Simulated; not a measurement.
In doubt: masses and optical values from hybrid runs of this build are listed as unsure (in some of the runs), which bears on the screening that GW takes from such a start.

The crystal is Ge5H (hydrogen-terminated (111) film, 10 layers).

The cell holds 12 atoms: 10 Ge and 2 H. Its edges and angles: a = 4.001 Å, b = 4.001 Å, c = 57.000 Å, α = 90.0°, β = 90.0°, γ = 120.0°. It derives from Ge. Vacuum lies along c.

```xyz
12
Lattice="4.0008 0.0000 0.0000 -2.0004 3.4648 0.0000 0.0000 0.0000 57.0000" Properties=species:S:1:pos:R:3
Ge    0.0000    2.3099   21.5944
Ge    0.0000    0.0000   22.3763
Ge    0.0000    0.0000   24.8209
Ge    2.0004    1.1549   25.6389
Ge    2.0004    1.1549   28.0910
Ge    0.0000    2.3099   28.9090
Ge    0.0000    2.3099   31.3611
Ge    0.0000    0.0000   32.1791
Ge    0.0000    0.0000   34.6237
Ge    2.0004    1.1549   35.4056
H     0.0000    2.3099   20.0415
H     2.0004    1.1549   36.9585
```

The structure was relaxed with PBEsol (ions only). The runs that relaxed it are not among those shown.

Gaps computed with an electronic-structure code without a self-energy: HSE06 1.00 eV.

Question: What gap should G0W0 on HSE06 give (6×6×1 mesh, 541 empty bands, screening to 45 eV, PAW set soft_1 files)?

About 1.28 eV: on its mesh the run moves the gap from 1.00 eV by +0.28 eV. Bands and cutoff are finite, so the gap is not at the basis limit. The miss can reach some tenths of an eV and take either sign; the mesh is an error of its own. In a film the band edges may be surface states, so its gap need not approach the bulk's. At these cutoffs the gaps of films stand short of the band limit, often by tenths of an eV, while the trend with thickness is less touched. In a film the band edges may be surface states, so its gap need not approach the bulk's. At these cutoffs the gaps of films stand short of the band limit, often by tenths of an eV, while the trend with thickness is less touched. The mesh in the plane is coarse for a sheet; gap and any exciton binding can still move on denser ones. The many-body steps are scalar-relativistic: spin-orbit coupling is not in them.

Wall times of the underlying runs (HSE06, Ge5H, 12 atoms, k-mesh 6×6×1, cutoff 420 eV), all on 1 × NVIDIA H100 80GB HBM3 (shared by up to 6 runs) with 3 threads of AMD EPYC 7R13 (Zen 3), shared host:

| run | empty bands | screening cutoff | frequencies | wall time |
| --- | --- | --- | --- | --- |
| SCF and bands | – | – | – | 2 min |
| G0W0 | 541 | 45 eV | contour deformation | 5.1 min |

[Paths, hosts, dates, memory and timing lines, banners, echoed tables and standing remarks are left out of the program output.]

[Logs are printed without paths, hosts, clocks, repeated set-up lines and the standing remarks that a program may print on its own settings, such as how far it seeks lower states.]

[Runs of the session that timed out or met a known fault of the program may be left out.]

[Cells called generated may have been cut or substituted from an entry of the Crystallography Open Database or the Materials Project.]

[Hosts, paths, dates, database ids (printed as entryN), source tags and the programs' standing remarks are cut or masked in the printed files.]
